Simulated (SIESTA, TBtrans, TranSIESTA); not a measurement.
# Ca(111) with the stacking steps -: electron transport

A study of how the conductance of Ca(111) with the stacking steps - changes with the level of theory. The current runs along the third cell vector; the first and last atoms are layers of the leads.

Method: PBE, numerical atomic orbitals (DZP), PseudoDojo norm-conserving files converted to PSML; other levels are named step by step, in the first sound run; inputs show where later runs differ, in SIESTA 5.4.2, TranSIESTA 5.4.2 and TBtrans 5.4.2.

## 1. The structure

The cell holds 14 atoms: 14 Ca. Its edges and angles: a = 3.903 Å, b = 3.903 Å, c = 44.618 Å, α = 90.0°, β = 90.0°, γ = 60.0°. Regions: left electrode layer, 3 atoms (3 Ca); scattering region, 8 atoms (8 Ca); right electrode layer, 3 atoms (3 Ca). The structure's axis is c.

As a file:

```xyz
14
Lattice="3.9032 0.0000 0.0000 1.9516 3.3803 0.0000 0.0000 0.0000 44.6176" Properties=species:S:1:pos:R:3 pbc="T T T"
Ca    0.0000    0.0000    1.5935
Ca    1.9516    1.1268    4.7805
Ca    3.9032    2.2535    7.9674
Ca    0.0000    0.0000   11.1544
Ca    1.9516    1.1268   14.3414
Ca    3.9032    2.2535   17.5284
Ca    1.9516    1.1268   20.7153
Ca    3.9032    2.2535   23.9023
Ca    0.0000    0.0000   27.0893
Ca    1.9516    1.1268   30.2762
Ca    3.9032    2.2535   33.4632
Ca    0.0000    0.0000   36.6502
Ca    1.9516    1.1268   39.8372
Ca    3.9032    2.2535   43.0241
```

## 2. One principal layer of the lead

The half-infinite leads enter through self-energies, which come from the Hamiltonian of one bulk principal layer. This run also gives the lead's Fermi level, to which the junction is matched.

Input file ELEC.fdf:

```
SystemLabel ELEC
NumberOfAtoms 3
NumberOfSpecies 1
%block ChemicalSpeciesLabel
  1 20 Ca
%endblock ChemicalSpeciesLabel
LatticeConstant 1.0 Ang
%block LatticeVectors
  3.903229 0.000000 0.000000
  1.951615 3.380296 0.000000
  0.000000 0.000000 9.560920
%endblock LatticeVectors
AtomicCoordinatesFormat Ang
%block AtomicCoordinatesAndAtomicSpecies
  0.000000 0.000000 1.593487 1
  1.951615 1.126765 4.780460 1
  3.903229 2.253531 7.967434 1
%endblock AtomicCoordinatesAndAtomicSpecies
XC.Functional GGA
XC.Authors PBE
PAO.BasisSize DZP
PAO.EnergyShift 0.01 Ry
PAO.SplitNorm 0.15
Mesh.Cutoff 300 Ry
ElectronicTemperature 300 K
Spin non-polarized
MaxSCFIterations 200
SCF.MustConverge true
SCF.DM.Tolerance 0.0001
SCF.H.Tolerance 0.001 eV
SCF.Mixer.Method Pulay
SCF.Mixer.Weight 0.05
SCF.Mixer.History 10
WriteMullikenPop 1
%block kgrid.MonkhorstPack
  8 0 0 0.0
  0 8 0 0.0
  0 0 10 0.0
%endblock kgrid.MonkhorstPack
Diag.ParallelOverK true
TS.HS.Save true
TS.DE.Save true
```

Command:

```
$ OMP_NUM_THREADS=1 mpirun -n 4 siesta ELEC.fdf > dzp.lead.out
```

The log of the run:

```text
[set-up: chosen lines alone; mixer, timer, moment and ruler lines and repeats of a warning are left out throughout]
                           *  WELCOME TO SIESTA  *
reinit: Reading from file ELEC.fdf
reinit: System Label: ELEC
Semicore shell(s) with  8 electrons included in the valence for Ca
%block PAO.Basis                 # Define Basis set
# WARNING: This information might be incomplete!
Ca                    4                    # Species label, number of l-shells
 n=3   0   1                         # n, l, Nzeta
   3.189
   1.000
 n=4   0   2                         # n, l, Nzeta
   8.412      6.393
   1.000      1.000
 n=3   1   1                         # n, l, Nzeta
   3.626
   1.000
 n=4   1   1                         # n, l, Nzeta
   8.412
   1.000
%endblock PAO.Basis
siesta: System type = bulk
initatomlists: Number of atoms, orbitals, and projectors:      3    27    54
redata: Spin configuration                          = none
redata: Mesh Cutoff                                 =   300.0000 Ry
redata: Max. number of SCF Iter                     =      200
Total number of electrons:    30.000000
siesta: k-grid: Number of k-points = 360
Attempting to read DM from file... Failed...
InitMesh: MESH = 36 x 36 x 100 = 129600
InitMesh: Mesh cutoff (required, used) =   300.000   302.345 Ry
[...]
iscf     Eharris(eV)        E_KS(eV)     FreeEng(eV)     dDmax    Ef(eV) dHmax(eV)
   scf:    1    -3149.948983    -3156.139180    -3156.144256  0.453976 -3.015260  2.284363
   scf:    2    -3156.177379    -3156.158341    -3156.163428  0.010635 -3.021040  2.142447
   scf:    3    -3156.401813    -3156.292392    -3156.297595  0.144338 -3.104606  0.026425
   scf:    4    -3156.287525    -3156.290177    -3156.295389  0.018648 -3.119076  0.280747
   scf:    5    -3156.294271    -3156.292403    -3156.297604  0.016437 -3.110734  0.015495
   scf:    6    -3156.292416    -3156.292410    -3156.297611  0.000825 -3.110572  0.002522
mix: Pulay -- inversion failed, > SVD [rank/size] 3 / 5
   scf:    7    -3156.292410    -3156.292410    -3156.297611  0.000156 -3.110487  0.000029
   scf:    8    -3156.292410    -3156.292410    -3156.297611  0.000001 -3.110486  0.000026
SCF Convergence by DM+H criterion
max |DM_out - DM_in|         :     0.0000007185
max |H_out - H_in|      (eV) :     0.0000261076
SCF cycle converged after 8 iterations
[...]
siesta: E_KS(eV) =            -3156.2924
[...]
Max    0.000479    constrained
[...]
siesta: Final energy (eV):
siesta:  Band Struct. =    -806.712752
siesta:       Kinetic =    1058.421541
siesta:       Hartree =     788.598044
siesta:         Edftu =       0.000000
siesta:       Eso     =       0.000000
siesta:    Ext. field =       0.000000
siesta:         Exch. =    -551.104997
siesta:         Corr. =     -40.062578
siesta:     Bulk bias =       0.000000
siesta:   Exch.-corr. =    -591.167575
siesta:  Ion-electron =   -2885.791706
siesta:       Ion-ion =   -1526.352713
siesta:       Ekinion =       0.000000
siesta: D3 dispersion =       0.000000
siesta:         Total =   -3156.292410
siesta:         Fermi =      -3.110486
[...]
WARNING: BASIS_ENTHALPY and BASIS_HARRIS_ENTHALPY files are deprecated. They will be removed in future releases.
[...]
Mulliken Atomic Populations:
Atom #   charge [q] valence [e]  Species
     1     0.000008    9.999992  Ca
     2    -0.000016   10.000016  Ca
     3     0.000008    9.999992  Ca
--------------------
 Total     0.000000
[...]
Job completed
Job completed
```

Wall time 2.2 s (4 MPI ranks of Arm Neoverse V2, shared host); peak memory 0.66 GiB.

Numbers from this step:

```yaml
free_energy: -3156.2976 eV
fermi_energy: -3.110 eV
orbitals: 27
largest_coupling_past_the_next_principal_layer: 0 eV
```

SIESTA lists orbital radii in bohr. The longest on the lead's atoms, 8.41 bohr, is 4.45 Å, so two such orbitals overlap up to 8.90 Å; the nearest atoms of layers two apart are 12.95 Å apart. The projectors of the pseudopotentials let the Hamiltonian reach a little farther than the overlap.

The open system couples each principal layer to its neighbours alone. The stored Hamiltonian has no element past the next layer.

## 3. The junction at zero bias, case PBE, DZP

This step: PBE, numerical atomic orbitals (DZP), PseudoDojo norm-conserving files converted to PSML; open system by non-equilibrium Green functions (TranSIESTA 5.4.2).

Now the junction itself. A periodic cycle gives a start, then the density is found from Green functions with open boundaries, summed on a complex contour that starts below the deepest valence shell.

Input file DEV.fdf:

```
SystemLabel DEV
NumberOfAtoms 14
NumberOfSpecies 1
%block ChemicalSpeciesLabel
  1 20 Ca
%endblock ChemicalSpeciesLabel
LatticeConstant 1.0 Ang
%block LatticeVectors
  3.903229 0.000000 0.000000
  1.951615 3.380296 0.000000
  0.000000 0.000000 44.617629
%endblock LatticeVectors
AtomicCoordinatesFormat Ang
%block AtomicCoordinatesAndAtomicSpecies
  0.000000 0.000000 1.593487 1
  1.951615 1.126765 4.780460 1
  3.903229 2.253531 7.967434 1
  0.000000 0.000000 11.154407 1
  1.951615 1.126765 14.341381 1
  3.903229 2.253531 17.528354 1
  1.951615 1.126765 20.715328 1
  3.903229 2.253531 23.902301 1
  0.000000 0.000000 27.089275 1
  1.951615 1.126765 30.276248 1
  3.903229 2.253531 33.463222 1
  0.000000 0.000000 36.650195 1
  1.951615 1.126765 39.837169 1
  3.903229 2.253531 43.024142 1
%endblock AtomicCoordinatesAndAtomicSpecies
XC.Functional GGA
XC.Authors PBE
PAO.BasisSize DZP
PAO.EnergyShift 0.01 Ry
PAO.SplitNorm 0.15
Mesh.Cutoff 300 Ry
ElectronicTemperature 300 K
Spin non-polarized
MaxSCFIterations 200
SCF.MustConverge true
SCF.DM.Tolerance 0.002
SCF.H.Tolerance 0.03 eV
TS.SCF.DM.Tolerance 0.0001
TS.SCF.H.Tolerance 2.205e-04 Ry
SCF.Mixer.Method Pulay
SCF.Mixer.Weight 0.05
SCF.Mixer.History 10
WriteMullikenPop 1
%block kgrid.MonkhorstPack
  8 0 0 0.0
  0 8 0 0.0
  0 0 2 0.0
%endblock kgrid.MonkhorstPack
%block TS.Elecs
  Left
  Right
%endblock TS.Elecs
%block TS.Elec.Left
  HS ELEC.TSHS
  DM-init bulk
  chemical-potential Left
  semi-inf-direction -A3
  electrode-position 1
  bulk true
  Eta 0.0001 eV
  Out-of-core true
  tbt.Out-of-core false
%endblock TS.Elec.Left
%block TS.Elec.Right
  HS ELEC.TSHS
  DM-init bulk
  chemical-potential Right
  semi-inf-direction +A3
  electrode-position end -1
  bulk true
  Eta 0.0001 eV
  Out-of-core true
  tbt.Out-of-core false
%endblock TS.Elec.Right
%block TS.ChemPots
  Left
  Right
%endblock TS.ChemPots
%block TS.ChemPot.Left
  mu V/2
  contour.eq
    begin
      C-Left
      T-Left
    end
%endblock TS.ChemPot.Left
%block TS.Contour.C-Left
  part circle
  from -70.0 eV + V/2 to -10 kT + V/2
  points 40
  method g-legendre
%endblock TS.Contour.C-Left
%block TS.Contour.T-Left
  part tail
  from prev to inf
  points 10
  method g-fermi
%endblock TS.Contour.T-Left
%block TS.ChemPot.Right
  mu -V/2
  contour.eq
    begin
      C-Right
      T-Right
    end
%endblock TS.ChemPot.Right
%block TS.Contour.C-Right
  part circle
  from -70.0 eV - V/2 to -10 kT - V/2
  points 40
  method g-legendre
%endblock TS.Contour.C-Right
%block TS.Contour.T-Right
  part tail
  from prev to inf
  points 10
  method g-fermi
%endblock TS.Contour.T-Right
TS.Elecs.Neglect.Principal true
TS.Contours.Eq.Pole 2.5 eV
%block TS.Contours.nEq
  neq
%endblock TS.Contours.nEq
%block TS.Contour.nEq.neq
  part line
  from -|V|/2 - 5 kT to |V|/2 + 5 kT
  delta 0.02 eV
  method mid-rule
%endblock TS.Contour.nEq.neq
Diag.ParallelOverK true
SaveElectrostaticPotential true
DM.UseSaveDM true
SolutionMethod transiesta
TS.Voltage 0 eV
TS.SCF.dQ.Converge false
TS.Contours.nEq.Eta 0.005 eV
```

Command:

```
$ OMP_NUM_THREADS=1 mpirun -n 4 siesta DEV.fdf > dzp.scf0.out
```

The log of the run:

```text
[set-up: chosen lines alone; mixer, timer, moment and ruler lines and repeats of a warning are left out throughout]
                           *  WELCOME TO SIESTA  *
reinit: Reading from file DEV.fdf
reinit: System Label: DEV
Semicore shell(s) with  8 electrons included in the valence for Ca
# WARNING: This information might be incomplete!
siesta: System type = bulk
initatomlists: Number of atoms, orbitals, and projectors:     14   126   252
redata: Spin configuration                          = none
redata: Mesh Cutoff                                 =   300.0000 Ry
redata: Max. number of SCF Iter                     =      200
Total number of electrons:   140.000000
siesta: k-grid: Number of k-points = 77
Electrode: Left has very few k-points in the semi-infinite direction, at least 20 is recommended.
ts: Voltage                                         =    0.0000 Volts
ts: Electronic temperature                          =  300.000000 K
ts: Solution method                                 =    BTD
ts:           >> Electrodes <<
ts: >> Left
ts:   Semi-infinite direction for electrode         = negative wrt. E3
ts:   Chemical shift                                =    0.000000 eV
ts:   Electronic temperature                        =  300.000000 K
ts:   Bulk H, S in electrode region                 =    T
ts: >> Right
ts:   Semi-infinite direction for electrode         = positive wrt. E3
ts:   Chemical shift                                =    0.000000 eV
ts:   Electronic temperature                        =  300.000000 K
ts:   Bulk H, S in electrode region                 =    T
ts:            >> Residual contour <<
ts:    Number of poles                              =   16
ts:          >> Equilibrium contour <<
 Left principal cell is perfect!
 Right principal cell is perfect!
Attempting to read DM, EDM from TSDE file... Failed...
Attempting to read DM from file... Failed...
transiesta: Initialization run using siesta
InitMesh: MESH = 36 x 36 x 480 = 622080
InitMesh: Mesh cutoff (required, used) =   300.000   313.471 Ry
[...]
iscf     Eharris(eV)        E_KS(eV)     FreeEng(eV)     dDmax    Ef(eV) dHmax(eV)
   scf:    1   -14699.791182   -14728.663859   -14728.680072  0.457885 -3.011899  3.937298
   scf:    2   -14728.216349   -14728.571976   -14728.588047  0.035628 -3.062267  5.927610
   scf:    3   -14727.881361   -14728.598491   -14728.614713  0.051062 -3.023908  8.864951
   scf:    4   -14728.788437   -14728.696717   -14728.712798  0.023342 -3.072559  9.210793
   scf:    5   -14729.767613   -14729.385307   -14729.400443  0.142121 -3.431094  0.150140
   scf:    6   -14729.387709   -14729.386948   -14729.402030  0.010946 -3.453956  0.123353
   scf:    7   -14729.387082   -14729.387039   -14729.402132  0.002337 -3.454299  0.113952
   scf:    8   -14729.386955   -14729.387008   -14729.402099  0.001082 -3.459003  0.098200
   scf:    9   -14729.386243   -14729.386699   -14729.401793  0.003043 -3.473985  0.109749
   scf:   10   -14729.385550   -14729.386512   -14729.401671  0.008133 -3.459687  0.179650
   scf:   11   -14729.386460   -14729.386843   -14729.401964  0.007760 -3.482203  0.112877
   scf:   12   -14729.387203   -14729.387080   -14729.402216  0.002677 -3.476034  0.014643
   scf:   13   -14729.387090   -14729.387087   -14729.402228  0.000618 -3.475238  0.000723
SCF Convergence by DM+H criterion
max |DM_out - DM_in|         :     0.0006179191
max |H_out - H_in|      (eV) :     0.0007233390
SCF cycle converged after 13 iterations
[...]
*  WELCOME TO TRANSIESTA  *
[...]
transiesta: Initializing bulk DM in electrodes.
[...]
transiesta: Charge distribution, target =    140.00000
Total charge                  [Q]  :    139.99723
Device                        [D]  :     79.77961
Left                          [E1] :    29.77699
Left                 / device [C1] :     0.22149
Right                         [E2] :    29.77699
Right                / device [C2] :     0.21914
Other                         [O]  :      0.22301
Excess charge                [dQ]  : -2.77165E-03
ts-q:         D        E1        C1        E2        C2         dQ
ts-q:    79.745    29.777     0.225    29.777     0.227 -0.266E-01
[...]
iscf     Eharris(eV)        E_KS(eV)     FreeEng(eV)     dDmax    Ef(eV) dHmax(eV)
ts-scf:    1   -17388.506628   -17388.560204   -17388.560204  0.010891 -3.475238  1.140874
ts-q:    79.971    29.777     0.251    29.777     0.243  0.242E+00
ts-scf:    2   -17389.147865   -17389.420390   -17389.420390  0.053705 -3.475238  6.840416
ts-q:    79.778    29.777     0.222    29.777     0.222 -0.117E-02
ts-scf:    3   -17387.558283   -17388.605761   -17388.605761  0.044534 -3.475238  0.410107
ts-q:    79.776    29.777     0.225    29.777     0.224  0.202E-02
ts-scf:    4   -17388.684337   -17388.645076   -17388.645076  0.002649 -3.475238  0.072599
ts-q:    79.776    29.777     0.225    29.777     0.225  0.212E-02
ts-scf:    5   -17388.646050   -17388.645616   -17388.645616  0.000568 -3.475238  0.043736
ts-q:    79.775    29.777     0.224    29.777     0.224  0.887E-03
ts-scf:    6   -17388.626868   -17388.636482   -17388.636482  0.000501 -3.475238  0.005422
ts-q:    79.776    29.777     0.224    29.777     0.224  0.835E-03
ts-scf:    7   -17388.632285   -17388.634394   -17388.634394  0.000231 -3.475238  0.006492
ts-q:    79.776    29.777     0.224    29.777     0.224  0.696E-03
ts-scf:    8   -17388.628875   -17388.631660   -17388.631660  0.000285 -3.475238  0.003255
ts-q:    79.776    29.777     0.224    29.777     0.223  0.364E-03
ts-scf:    9   -17388.625665   -17388.628725   -17388.628725  0.000198 -3.475238  0.005913
ts-q:    79.777    29.777     0.224    29.777     0.223  0.980E-03
ts-scf:   10   -17388.634679   -17388.631590   -17388.631590  0.000112 -3.475238  0.008949
ts-q:    79.776    29.777     0.224    29.777     0.223 -0.407E-03
ts-scf:   11   -17388.617902   -17388.625016   -17388.625016  0.000269 -3.475238  0.022230
ts-q:    79.776    29.777     0.224    29.777     0.223  0.625E-03
ts-scf:   12   -17388.635242   -17388.629938   -17388.629938  0.000208 -3.475238  0.001108
ts-q:    79.776    29.777     0.224    29.777     0.223  0.591E-03
ts-scf:   13   -17388.629640   -17388.629795   -17388.629795  0.000007 -3.475238  0.000376
SCF Convergence by DM+H criterion
max |DM_out - DM_in|         :     0.0000070648
max |H_out - H_in|      (eV) :     0.0003755719
     Q(TS) - Q(dev)          :     0.0005909032
SCF cycle converged after 13 iterations
[...]
siesta: E_KS(eV) =           -14729.3982
[...]
Max    0.017946    constrained
[...]
Max    0.017236    constrained
[...]
transiesta: Charge distribution, target =    140.00000
Total charge                  [Q]  :    140.00059
Device                        [D]  :     79.77621
Left                          [E1] :    29.77699
Left                 / device [C1] :     0.22402
Right                         [E2] :    29.77699
Right                / device [C2] :     0.22337
Other                         [O]  :      0.22301
Excess charge                [dQ]  :  5.90903E-04
[...]
siesta: Final energy (eV):
siesta:  Band Struct. =   -3816.734504
siesta:       Kinetic =    4939.417473
siesta:       Hartree =    3628.138295
siesta:         Edftu =       0.000000
siesta:       Eso     =       0.000000
siesta:    Ext. field =       0.000000
siesta:         Exch. =   -2571.844137
siesta:         Corr. =    -186.960482
siesta:     Bulk bias =       0.000000
siesta:   Exch.-corr. =   -2758.804619
siesta:  Ion-electron =  -13415.217380
siesta:       Ion-ion =   -7122.931952
siesta:       Ekinion =       0.000000
siesta: D3 dispersion =       0.000000
siesta:         Total =  -14729.398183
ts:         E-dN  =       0.000000
ts:     Band Stru =   -2179.008426
ts:       Kinetic =    2823.780233
ts:      Ion-elec =  -13958.811752
ts:         Total =  -17388.629795
siesta:         Fermi =      -3.475238
[...]
WARNING: BASIS_ENTHALPY and BASIS_HARRIS_ENTHALPY files are deprecated. They will be removed in future releases.
[...]
Mulliken Atomic Populations:
Atom #   charge [q] valence [e]  Species
     1     0.000008    9.999992  Ca
     2    -0.000124   10.000124  Ca
     3    -0.000391   10.000391  Ca
     4     0.002820    9.997180  Ca
     5     0.003738    9.996262  Ca
     6    -0.006343   10.006343  Ca
     7    -0.006304   10.006304  Ca
     8     0.003750    9.996250  Ca
     9     0.002611    9.997389  Ca
    10     0.000293    9.999707  Ca
    11    -0.000473   10.000473  Ca
    12    -0.000062   10.000062  Ca
    13    -0.000123   10.000123  Ca
    14     0.000008    9.999992  Ca
--------------------
 Total    -0.000591
[...]
Job completed
Job completed
```

Run time: 19 s. Hardware: 4 MPI ranks; peak memory 0.83 GiB.

Numbers from this step:

* orbitals: 126
* excess charge of the open region: 5.91e-4 e

The open region is not held to a fixed charge; it ends 5.9e-4 electron over neutrality, which is small.

(Continued in part 2 of 4.)

[Logs are printed without paths, hosts, clocks, repeated set-up lines and the standing remarks that a program may print on its own settings, such as how far it seeks lower states.]

[Hosts, paths, dates, database ids (printed as entryN), source tags and the programs' standing remarks are cut or masked in the printed files.]

[The hand estimate by Mott's formula is printed only where it lies within 25 % of the full integral.]
